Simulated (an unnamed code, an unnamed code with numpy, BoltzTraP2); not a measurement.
**CdSnS2 (invented, CuAu-ordered zincblende type): deformation potentials from strained cells**

What does a small strain do to the gap and valleys of CdSnS2 (invented, CuAu-ordered zincblende type)? The cell was relaxed beforehand at this level; its volume lies 19.9 % over that of the starting entry.

Calculated with the unnamed code; DFT PBEsol, scalar-relativistic, plane waves, PAW.

Most raw output is cut from this account.

## (1) The starting structure

Symmetry: P-4m2, No. 115, tetragonal system. Conventional cell: a = 4.261 Å, b = 4.261 Å, c = 6.316 Å, α = 90.00°, β = 90.00°, γ = 90.00°. Nearest to Cd lie 4 S at 2.54 Å. Nearest to Sn lie 4 S at 2.77 Å. Nearest to S lie 2 Cd at 2.54 Å and 2 Sn at 2.77 Å. Farther neighbours and most contacts between anions are not listed.

## (2) Tighter thresholds

The runs that follow take small differences, which need a base closer to rest than an ordinary relaxation gives.

The input, input.yaml:

```yaml
crystal:
  lattice:
    - [4.2614590256, 0.0, 0.0]
    - [0.0, 4.2614590256, 0.0]
    - [0.0, 0.0, 6.316103283]
  atoms:
    - { symbol: Cd, position: [0.0, 0.0, 0.0] }
    - { symbol: Sn, position: [0.5, 0.5, 0.5] }
    - { symbol: S, position: [0.0, 0.5, 0.2194351639] }
    - { symbol: S, position: [0.5, 0.0, 0.7805648361] }
kpoints:
  mp_grid: { grid: [8, 8, 6] }
hamiltonian:
  xc: pbesol
scf:
  occupations: { method: fixed }
output:
  forces: true
  stress: true
  eigenvalues: true
relax:
  adjacent_minimum: "off"
  f_tol: 0.001
  max_steps: 60
  cell: { stress_tol: 0.01 }
```

Run with:

```bash
dft run input.yaml --threads 2 --pin off --max-ram 5120MiB --backend cpu --events-out ev --progress --plain --runs-dir out
```

Elapsed: 25 s, on 2 threads of Arm Neoverse V2, shared host; peak memory 0.45 GiB.

Little changed from the start: no atom moved by 0.005 Å and no cell edge by 0.1 %.

Numbers from this step:

```yaml
free_energy: -15904.9579 eV
pressure: -0.002070 GPa
energy_per_atom: -3976.2395 eV
volume_per_atom: 28.68 Å³
vbm_k: -0.5, -0.5, -0.5
cbm_k: 0, -0.5, -0.5
gap_on_the_ground_state_mesh: 0.5400 eV
direct_gap_on_the_ground_state_mesh: 0.8176 eV
```

## (3) Curvature at the band edges

Central differences along 13 directions give the curvature at each extremum. Two step lengths are used, which the caption names.

The input, input.yaml:

```yaml
crystal:
  lattice:
    - [4.2615089265, 0.0, 0.0]
    - [0.0, 4.2615089265, 0.0]
    - [0.0, 0.0, 6.3171365421]
  atoms:
    - { symbol: Cd, position: [0.0, 0.0, 0.0] }
    - { symbol: Sn, position: [0.5, 0.5, 0.5] }
    - { symbol: S, position: [0.0, 0.5, 0.2194406994] }
    - { symbol: S, position: [0.5, 0.0, 0.7805593006] }
kpoints:
  mp_grid: { grid: [8, 8, 6] }
hamiltonian:
  xc: pbesol
scf:
  occupations: { method: gaussian, width: 0.01 }
  n_extra_bands: 10
output:
  eigenvalues: true
  eigenstates:
    kpoints:
      - [0.0, -0.5, -0.5]
      - [0.005425922, -0.5, -0.5]
      - [0.0, -0.494574078, -0.5]
      - [0.0, -0.5, -0.491956772]
      - [0.003836706, -0.496163294, -0.5]
      - [0.003836706, -0.503836706, -0.5]
      - [0.003836706, -0.5, -0.494312579]
      - [0.003836706, -0.5, -0.505687421]
      [... 257 more points cut here ...]
checkpoint:
  read: start.run
  write: ck
  compress: false
  write_wavefunctions: false
  write_every: 100000
```

It took 42 s on 2 threads; peak memory 0.69 GiB.

This step gave:

| Property | Result |
| --- | --- |
| free energy | -15904.9580 eV |
| gap | 0.54 eV |
| direct gap on the ground-state mesh | 0.8177 eV |
| least direct gap at the extrema | 0.8177 eV |

Principal masses from central differences at 0.008 and 0.03 1/Å; none where several bands meet, where no mass tensor could be fitted or where the gap at the point is too small for a parabola. Band extrema:

```
      band          point     k1    k2    k3  valleys in the zone  degeneracy  E - E_VBM (eV)  direct gap there (eV)  m1 (m_e)  m2 (m_e)  m3 (m_e)  DOS mass of one valley (m_e)  conductivity mass (m_e)  non-parabolicity (1/eV)
conduction              R      0  -0.5  -0.5                    2           1            0.54                  2.203     0.276     0.291     0.615                         0.367                    0.346                        -
conduction              Z      0     0  -0.5                    1           1          0.5791                 0.8177     0.281     0.355     0.355                         0.328                    0.326                        -
conduction              M   -0.5  -0.5     0                    1           2          0.5814                   1.29         -         -         -                             -                        -                        -
   valence              A   -0.5  -0.5  -0.5                    1           1               0                  1.919     0.508     0.978     0.978                         0.786                    0.747                        -
   valence  (0.16,-0.5,0)  0.163  -0.5     0                    4           1         -0.2098                  1.972      0.46     0.739      3.05                          1.01                    0.778                        -
```

The refined gap is 0.540 eV, within a few meV of the value on the ground-state mesh.

## (4) Strained cell: uniform, +0.5 %

Uniform scaling of the cell gives the volume potentials and the stiffness against it.

The cell differs from the one that the last finished run ended in (a 4.262 → 4.283 Å, b 4.262 → 4.283 Å, c 6.317 → 6.349 Å).

The input, input.yaml:

```yaml
crystal:
  lattice:
    - [4.2828164711, 0.0, 0.0]
    - [0.0, 4.2828164711, 0.0]
    - [0.0, 0.0, 6.3487222248]
  atoms:
    - { symbol: Cd, position: [0.0, 0.0, 0.0] }
    - { symbol: Sn, position: [0.5, 0.5, 0.5] }
    - { symbol: S, position: [0.0, 0.5, 0.2194406994] }
    - { symbol: S, position: [0.5, 0.0, 0.7805593006] }
kpoints:
  mp_grid: { grid: [6, 6, 6] }
hamiltonian:
  xc: pbesol
scf:
  occupations: { method: gaussian, width: 0.01 }
  n_extra_bands: 8
output:
  forces: true
  stress: true
  eigenvalues: true
  eigenstates:
    kpoints:
      - [0.0, 0.5, 0.5]
      - [0.5, 0.0, 0.5]
      - [0.0, 0.0, 0.5]
      - [0.5, 0.5, 0.0]
      - [0.5, 0.5, 0.5]
  write_potential: true
  volumetric_format: npy
relax:
  adjacent_minimum: "off"
  f_tol: 0.002
  max_steps: 30
```

It took 13 s on 2 threads; peak memory 0.43 GiB.

Hardly anything moved in the relaxation; the energy changed by under 0.2 meV an atom.

From the run's Fermi level; bands 1 to 23 are filled. Levels at the listed points:

```csv
k1,k2,k3,band 21 (eV),band 22 (eV),band 23 (eV),band 24 (eV),band 25 (eV),band 26 (eV)
0,0.5,0.5,-2.64,-2.449,-1.917,0.2794,2.516,2.745
0.5,0,0.5,-2.64,-2.449,-1.917,0.2794,2.516,2.745
0,0,0.5,-2.654,-2.654,-0.5185,0.3214,2.134,2.383
0.5,0.5,0,-3.78,-3.336,-0.969,0.3544,0.3544,2.372
0.5,0.5,0.5,-4.048,-3.658,-0.2792,1.661,1.661,3.642
```

The pressure is -0.71 GPa.

## (5) Strained cell: uniform, -0.5 %

The same strain reversed: the difference of the two runs gives the linear term.

The cell differs from the one that the last finished run ended in (a 4.283 → 4.240 Å, b 4.283 → 4.240 Å, c 6.349 → 6.286 Å).

Edit input.yaml of step 4 so:

```diff
@@ -2,5 +2,5 @@
   lattice:
-    - [4.2828164711, 0.0, 0.0]
-    - [0.0, 4.2828164711, 0.0]
-    - [0.0, 0.0, 6.3487222248]
+    - [4.2402013818, 0.0, 0.0]
+    - [0.0, 4.2402013818, 0.0]
+    - [0.0, 0.0, 6.2855508594]
   atoms:
```

It took 12 s on 2 threads; peak memory 0.42 GiB.

No atom moved by 0.005 Å in the relaxation.

From the run's Fermi level; bands 1 to 23 are filled. Levels at the listed points:

```csv
k1,k2,k3,band 21 (eV),band 22 (eV),band 23 (eV),band 24 (eV),band 25 (eV),band 26 (eV)
0,0.5,0.5,-2.729,-2.538,-1.947,0.2599,2.523,2.741
0.5,0,0.5,-2.729,-2.538,-1.947,0.2599,2.523,2.741
0,0,0.5,-2.749,-2.749,-0.4985,0.2953,2.154,2.304
0.5,0.5,0,-3.933,-3.472,-0.9885,0.2671,0.2671,2.334
0.5,0.5,0.5,-4.219,-3.811,-0.2597,1.635,1.635,3.729
```

The pressure is 0.75 GPa.

## (6) Strained cell: along x, +0.5 %

A stretch along x gives the potentials and stresses for that axis.

The cell differs from the one that the last finished run ended in (a 4.240 → 4.283 Å, b 4.240 → 4.262 Å, c 6.286 → 6.317 Å).

Edit input.yaml of step 5 so:

```diff
@@ -2,5 +2,5 @@
   lattice:
-    - [4.2402013818, 0.0, 0.0]
-    - [0.0, 4.2402013818, 0.0]
-    - [0.0, 0.0, 6.2855508594]
+    - [4.2828164711, 0.0, 0.0]
+    - [0.0, 4.2615089265, 0.0]
+    - [0.0, 0.0, 6.3171365421]
   atoms:
```

It took 36 s on 2 threads; peak memory 0.47 GiB; 72 s of CPU time.

Hardly anything moved in the relaxation; the energy changed by under 0.2 meV an atom.

From the run's Fermi level; bands 1 to 23 are filled. Levels at the listed points:

| k1 | k2 | k3 | band 21 (eV) | band 22 (eV) | band 23 (eV) | band 24 (eV) | band 25 (eV) | band 26 (eV) |
| --- | --- | --- | --- | --- | --- | --- | --- | --- |
| 0 | 0.5 | 0.5 | -2.671 | -2.503 | -1.942 | 0.2687 | 2.501 | 2.74 |
| 0.5 | 0 | 0.5 | -2.663 | -2.474 | -1.918 | 0.2849 | 2.52 | 2.742 |
| 0 | 0 | 0.5 | -2.711 | -2.677 | -0.5168 | 0.3096 | 2.125 | 2.353 |
| 0.5 | 0.5 | 0 | -3.827 | -3.38 | -0.9748 | 0.3176 | 0.3336 | 2.365 |
| 0.5 | 0.5 | 0.5 | -4.103 | -3.71 | -0.2687 | 1.646 | 1.672 | 3.675 |

## (7) Strained cell: along x, -0.5 %

The cell differs from the one that the last finished run ended in (a 4.283 → 4.240 Å).

Edit input.yaml of step 6 so:

```diff
@@ -2,3 +2,3 @@
   lattice:
-    - [4.2828164711, 0.0, 0.0]
+    - [4.2402013818, 0.0, 0.0]
     - [0.0, 4.2615089265, 0.0]
```

Run time: 36 s. Hardware: 2 threads; peak memory 0.48 GiB.

Hardly anything moved in the relaxation; the energy changed by under 0.2 meV an atom.

From the run's Fermi level; bands 1 to 23 are filled. Levels at the listed points:

```csv
k1,k2,k3,band 21 (eV),band 22 (eV),band 23 (eV),band 24 (eV),band 25 (eV),band 26 (eV)
0,0.5,0.5,-2.69,-2.475,-1.915,0.2795,2.547,2.757
0.5,0,0.5,-2.697,-2.505,-1.939,0.2627,2.528,2.752
0,0,0.5,-2.717,-2.683,-0.4932,0.3177,2.165,2.35
0.5,0.5,0,-3.866,-3.418,-0.9744,0.2968,0.3137,2.352
0.5,0.5,0.5,-4.144,-3.749,-0.2627,1.632,1.66,3.704
```

## (8) Strained cell: along z, +0.5 %

A stretch along z gives the potentials and stresses for that axis.

The cell differs from the one that the last finished run ended in (a 4.240 → 4.262 Å, c 6.317 → 6.349 Å).

Edit input.yaml of step 7 so:

```diff
@@ -2,5 +2,5 @@
   lattice:
-    - [4.2402013818, 0.0, 0.0]
+    - [4.2615089265, 0.0, 0.0]
     - [0.0, 4.2615089265, 0.0]
-    - [0.0, 0.0, 6.3171365421]
+    - [0.0, 0.0, 6.3487222248]
   atoms:
```

Run time: 17 s. Hardware: 2 threads; peak memory 0.43 GiB; 33 s of CPU time.

From the run's Fermi level; bands 1 to 23 are filled. Levels at the listed points:

```csv
k1,k2,k3,band 21 (eV),band 22 (eV),band 23 (eV),band 24 (eV),band 25 (eV),band 26 (eV)
0,0.5,0.5,-2.665,-2.451,-1.915,0.274,2.543,2.759
0.5,0,0.5,-2.665,-2.451,-1.915,0.274,2.543,2.759
0,0,0.5,-2.659,-2.659,-0.495,0.3303,2.175,2.38
0.5,0.5,0,-3.818,-3.373,-0.9693,0.3344,0.3344,2.361
0.5,0.5,0.5,-4.088,-3.696,-0.2739,1.649,1.649,3.674
```

## (9) Strained cell: along z, -0.5 %

The cell differs from the one that the last finished run ended in (c 6.349 → 6.286 Å).

Edit input.yaml of step 8 so:

```diff
@@ -4,3 +4,3 @@
     - [0.0, 4.2615089265, 0.0]
-    - [0.0, 0.0, 6.3487222248]
+    - [0.0, 0.0, 6.2855508594]
   atoms:
```

The job ended after 17 s (2 threads; peak memory 0.42 GiB; 33 s of CPU time).

From the run's Fermi level; bands 1 to 23 are filled. Levels at the listed points:

| k1 | k2 | k3 | band 21 (eV) | band 22 (eV) | band 23 (eV) | band 24 (eV) | band 25 (eV) | band 26 (eV) |
| --- | --- | --- | --- | --- | --- | --- | --- | --- |
| 0 | 0.5 | 0.5 | -2.703 | -2.536 | -1.95 | 0.2657 | 2.496 | 2.728 |
| 0.5 | 0 | 0.5 | -2.703 | -2.536 | -1.95 | 0.2657 | 2.496 | 2.728 |
| 0 | 0 | 0.5 | -2.744 | -2.744 | -0.5226 | 0.2876 | 2.113 | 2.308 |
| 0.5 | 0.5 | 0 | -3.893 | -3.433 | -0.9883 | 0.2881 | 0.2881 | 2.348 |
| 0.5 | 0.5 | 0.5 | -4.177 | -3.771 | -0.2656 | 1.649 | 1.649 | 3.698 |

## (10) Deformation potentials

Levels of different cells share no zero. Differences between bands need none; single edges are taken against the potential at the nuclei and a deep semicore band.

This step: DFT PBEsol, scalar-relativistic, plane waves, PAW (unnamed code with numpy post-processing).

This step gave:

* modulus for uniform scaling (Voigt): 48.8 GPa
* conduction volume potential: -2.442 eV, from the deepest semicore band
* valence volume potential: -3.742 eV, from the deepest semicore band
* longitudinal constants: 57.4, 57.4, 62.9 GPa, along x, y and z of the run's Cartesian frame, ions relaxed
* effective acoustic potentials: 4.44, 5.59 eV, electrons and holes, as the scattering model takes them: the volume part, with a shear part where a uniaxial potential or b and d were obtained; below cubic symmetry the r.m.s. over the strain directions that were run, each counted once
* bulk modulus: 47.1 GPa
* volume deformation potential of the gap: 1.3 eV, dE_gap/dlnV
* pressure coefficient of the gap: -23.9 meV/GPa

Central differences at +-0.005; hydro per unit volume strain; mean over a degenerate set; potential at the nuclei: smooth potential under a Gaussian of 0.2 Å, mean over atoms; neither reference gives absolute potentials. Deformation, by row:

| strain | band | point | kx (Å⁻¹) | ky (Å⁻¹) | kz (Å⁻¹) | dE/d(strain), from the electrostatic potential at the nuclei (eV) | the same from the deepest semicore band (eV) | lowest branch less the mean (eV) | highest branch less the mean (eV) |
| --- | --- | --- | --- | --- | --- | --- | --- | --- | --- |
| hydro | conduction | R | 0 | -0.737 | -0.497 | -1.856 | -2.442 | - | - |
| hydro | conduction | Z | 0 | 0 | -0.497 | -1.634 | -2.22 | - | - |
| hydro | conduction | M | -0.737 | -0.737 | 0 | 0.404 | -0.182 | 0 | 0 |
| hydro | valence | A | -0.737 | -0.737 | -0.497 | -3.156 | -3.742 | - | - |
| xx | conduction | R | 0 | -0.737 | -0.497 | -2.046 | -2.302 | - | - |
| xx | conduction | R | -0.737 | 0 | -0.497 | 1.258 | 1.002 | - | - |
| xx | conduction | Z | 0 | 0 | -0.497 | -1.781 | -2.037 | - | - |
| xx | conduction | M | -0.737 | -0.737 | 0 | 1.068 | 0.813 | -1.643 | 1.643 |
| xx | valence | A | -0.737 | -0.737 | -0.497 | -1.573 | -1.829 | - | - |
| zz | conduction | R | 0 | -0.737 | -0.497 | -4.765 | -6.03 | - | - |
| zz | conduction | Z | 0 | 0 | -0.497 | -1.325 | -2.59 | - | - |
| zz | conduction | M | -0.737 | -0.737 | 0 | -0.966 | -2.231 | 0 | 0 |
| zz | valence | A | -0.737 | -0.737 | -0.497 | -6.425 | -7.69 | - | - |

One per cent more volume, by uniform scaling, moves the gap of 0.54 eV by +13 meV.

## (11) Outcome

| Item | Value |
| --- | --- |
| modulus for uniform scaling (Voigt) | 48.8 GPa |
| conduction volume potential | -2.442 eV, from the deepest semicore band |
| valence volume potential | -3.742 eV, from the deepest semicore band |
| longitudinal constants | 57.4, 57.4, 62.9 GPa, along x, y and z of the run's Cartesian frame, ions relaxed |
| effective acoustic potentials | 4.44, 5.59 eV, electrons and holes, as the scattering model takes them: the volume part, with a shear part where a uniaxial potential or b and d were obtained; below cubic symmetry the r.m.s. over the strain directions that were run, each counted once |
| bulk modulus | 47.1 GPa |
| volume deformation potential of the gap | 1.3 eV, dE_gap/dlnV |
| pressure coefficient of the gap | -23.9 meV/GPa |

The gap changes by 1.30 eV per unit of uniform volume strain, and by -24 meV per GPa of hydrostatic pressure. Uniform shrinking of the cell narrows the gap. Pressure strains the axes unevenly, so the pressure coefficient follows from the strain along each axis and is not the volume potential over the bulk modulus. Differences between bands need no reference. Shifts of a single edge depend on the reference, and neither one used here is absolute. Spin–orbit coupling is left out, which can shift and split bands of the heavier elements. The structure was built on a prototype and is not known to exist; its stability against other structures was not tested. Below cubic symmetry pressure strains the axes unequally, so the pressure coefficient is built from the potentials along the axes and differs from −a/B.

[Launcher and loader lines and one remark on files are left out of these logs.]

[Logs are printed without paths, hosts, clocks, repeated set-up lines and the standing remarks that a program may print on its own settings, such as how far it seeks lower states.]

[Hosts, paths, dates, database ids (printed as entryN), source tags and the programs' standing remarks are cut or masked in the printed files.]
